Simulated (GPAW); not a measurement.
**Te2W (2H monolayer): G0W0 on several meshes in GPAW**

Aim: the GW shift of Te2W (2H monolayer) against the k mesh.

Main program and level: GPAW 26.7.0; PBE and many-body steps on it, plane waves.

This is a report of a sequence of runs, with most program output left out.

### Step 1. The starting structure

The cell holds 3 atoms: 1 W and 2 Te. Cell: a = 3.549 Å, b = 3.549 Å, c = 14.900 Å, α = 90.0°, β = 90.0°, γ = 120.0°. Vacuum lies along c.

As a file:

```xyz
3
Lattice="3.5489 0.0000 0.0000 -1.7745 3.0734 0.0000 0.0000 0.0000 14.9000" Properties=species:S:1:pos:R:3
W     0.0000    2.0490    7.4500
Te    1.7745    1.0245    9.2631
Te    1.7745    1.0245    5.6369
```

The structure was relaxed with PBE. The runs that relaxed it are not among those shown. Spin-orbit coupling is left out unless a step names it.

### Step 2. Empty states on the mesh, 9×9×1 mesh, 274 bands

This step: GPAW 26.7.0; DFT, PBE, plane waves, PAW.

The sums over transitions need many empty states on a uniform mesh; this step solves for them.

run.py reads:

```python
import json
import numpy as np
from gpaw.mpi import world
from gpaw import GPAW

calc = GPAW('gs.gpw').fixed_density(kpts={'size': (9, 9, 1), 'gamma': True},
    parallel={'domain': 1, 'band': 1},
    txt='nscf.txt')
calc.diagonalize_full_hamiltonian(nbands=274)
calc.write('full.gpw', mode='all')
res = {}
kpts = calc.get_ibz_k_points()
res['kpts'] = kpts
res['eigenvalues'] = [calc.get_eigenvalues(kpt=k) for k in range(len(kpts))]
res['n_electrons'] = calc.get_number_of_electrons()

if world.rank == 0:
    with open('result.json', 'w') as f:
        json.dump(res, f, default=lambda x: x.tolist())
```

The run is started by

```bash
$ mpirun -n 8 gpaw python run.py
```

Run time: 85 s. Hardware: 8 MPI ranks of Intel Xeon Platinum 8375C at 2.90GHz (Ice Lake), shared host; peak memory 7.9 GiB.

This step gave:

```yaml
gap: 1.081 eV
k_of_the_valence_top: 0.3333, 0.3333, 0
k_of_the_conduction_bottom: 0.3333, 0.3333, 0
least_direct_gap: 1.081 eV
k_points_computed: 12
lowest_point_of_the_top_converged_band_above_the_valence_top: 74.0122 eV
```

On this mesh the gap is 1.081 eV.

### Step 3. 9×9×1

G0W0 replaces the xc potential by the self-energy, built once from these orbitals. Only a window of levels is corrected, while the sums run over the empty bands that the input names.

This step: G0W0 on PBE, plane waves, PAW.

run.py reads:

```python
import json
import numpy as np
from gpaw.mpi import world
from gpaw.response.g0w0 import G0W0

gw = G0W0('full.gpw',
    filename='gw',
    kpts=[0, 6],
    bands=(11, 15),
    ecut=48,
    nbands=122,
    truncation='2D',
    integrate_gamma='sphere',
    q0_correction=True,
    frequencies={'type': 'nonlinear', 'domega0': 0.15, 'omega2': 15.0},
    eta=0.1,
    nblocksmax=True)
gw.calculate()
res = {mode: {k: v for k, v in r.items() if k != 'sigma_eskwn'}
       for mode, r in gw.all_results.items()}

if world.rank == 0:
    with open('result.json', 'w') as f:
        json.dump(res, f, default=lambda x: x.tolist())
```

The run is started by

```bash
$ mpirun -n 8 gpaw python run.py
```

Elapsed: 2.5 min, on 8 MPI ranks; peak memory 3.2 GiB.

Numbers from this step:

```yaml
g0w0_gap_on_the_points_computed: 1.784 eV
least_direct_g0w0_gap_on_the_computed_points: 1.784 eV
z_at_the_valence_top: 0.7214
z_at_the_conduction_bottom: 0.7167
starting_gap_on_the_mesh: 1.081 eV
k_of_the_valence_top: 0.3333, 0.3333, 0
k_of_the_conduction_bottom: 0.3333, 0.3333, 0
```

The gap on the mesh goes from 1.08 eV to 1.78 eV, a correction of +0.70 eV.

### Step 4. Empty states on the mesh, 6×6×1 mesh, 132 bands

This step: DFT, PBE, plane waves, PAW.

run.py reads:

```python
import json
import numpy as np
from gpaw.mpi import world
from gpaw import GPAW

calc = GPAW('gs.gpw').fixed_density(kpts={'size': (6, 6, 1), 'gamma': True},
    nbands=154,
    convergence={'bands': 132},
    txt='nscf.txt')
calc.write('full.gpw', mode='all')
res = {}
kpts = calc.get_ibz_k_points()
res['kpts'] = kpts
res['eigenvalues'] = [calc.get_eigenvalues(kpt=k) for k in range(len(kpts))]
res['n_electrons'] = calc.get_number_of_electrons()

if world.rank == 0:
    with open('result.json', 'w') as f:
        json.dump(res, f, default=lambda x: x.tolist())
```

The run is started by

```bash
$ mpirun -n 8 gpaw python run.py
```

Run time: 41 s. Hardware: 8 MPI ranks; peak memory 1.5 GiB.

Numbers from this step:

```
gap                                                           : 1.081 eV
k of the valence top                                          : 0.3333, 0.3333, 0
k of the conduction bottom                                    : 0.3333, 0.3333, 0
least direct gap                                              : 1.081 eV
k points computed                                             : 7
lowest point of the top converged band, above the valence top : 43.30 eV
```

On this mesh the gap is 1.081 eV.

### Step 5. 6×6×1

This step: G0W0 on PBE, plane waves, PAW.

run.py reads:

```python
import json
import numpy as np
from gpaw.mpi import world
from gpaw.response.g0w0 import G0W0

gw = G0W0('full.gpw',
    filename='gw',
    kpts=[0, 4],
    bands=(11, 15),
    ecut=48,
    nbands=122,
    truncation='2D',
    integrate_gamma='sphere',
    q0_correction=True,
    frequencies={'type': 'nonlinear', 'domega0': 0.15, 'omega2': 15.0},
    eta=0.1,
    nblocksmax=True)
gw.calculate()
res = {mode: {k: v for k, v in r.items() if k != 'sigma_eskwn'}
       for mode, r in gw.all_results.items()}

if world.rank == 0:
    with open('result.json', 'w') as f:
        json.dump(res, f, default=lambda x: x.tolist())
```

The run is started by

```bash
$ mpirun -n 8 gpaw python run.py
```

Wall time 68 s (8 MPI ranks); peak memory 2.6 GiB; 8.1 min of CPU time.

This step gave:

```yaml
g0w0_gap_on_the_points_computed: 1.763 eV
least_direct_g0w0_gap_on_the_computed_points: 1.763 eV
z_at_the_valence_top: 0.7143
z_at_the_conduction_bottom: 0.7060
starting_gap_on_the_mesh: 1.081 eV
k_of_the_valence_top: 0.3333, 0.3333, 0
k_of_the_conduction_bottom: 0.3333, 0.3333, 0
```

Against G0W0 in GPAW (9×9×1 mesh, 122 bands, screening to 48 eV, full frequency, Hilbert transform), the gap moves by −0.021 eV.

### Step 6. The runs together

Times are wall times on 8 MPI ranks of Intel Xeon Platinum 8375C at 2.90GHz (Ice Lake), shared host, good to a factor of about two.

```tsv
run	mesh	bands	screening cutoff (eV)	DFT gap (eV)	gap on the mesh (eV)	direct (eV)	time
9×9×1	9×9×1	122	48	1.081	1.784	1.784	2.5 min
6×6×1	6×6×1	122	48	1.081	1.763	1.763	68 s
```

### Step 7. Outcome

* 9×9×1: 1.784 eV
* 6×6×1: 1.763 eV
* known limits: not at the basis limit; no spin-orbit coupling

What this shows: 6×6×1: −0.021 eV against 9×9×1. Bands and cutoff are finite, so the gap is not at the basis limit. The miss can reach some tenths of an eV and take either sign; the mesh is an error of its own. These stock PAW sets were not made for GW; the filled d or f shell of Te and W lies in the frozen core, which bears on start and correction. In the G0W0 runs levels were corrected at 2 k points alone, so a gap called «on the mesh» is the least over those, and an edge elsewhere would be missed. The many-body steps are scalar-relativistic: spin-orbit coupling is not in them.

[Paths, hosts, dates, memory and timing lines, banners, echoed tables and standing remarks are left out of the program output.]

[Logs are printed without paths, hosts, clocks, repeated set-up lines and the standing remarks that a program may print on its own settings, such as how far it seeks lower states.]

[Runs of the session that timed out or met a known fault of the program may be left out.]

[Hosts, paths, dates, database ids (printed as entryN), source tags and the programs' standing remarks are cut or masked in the printed files.]
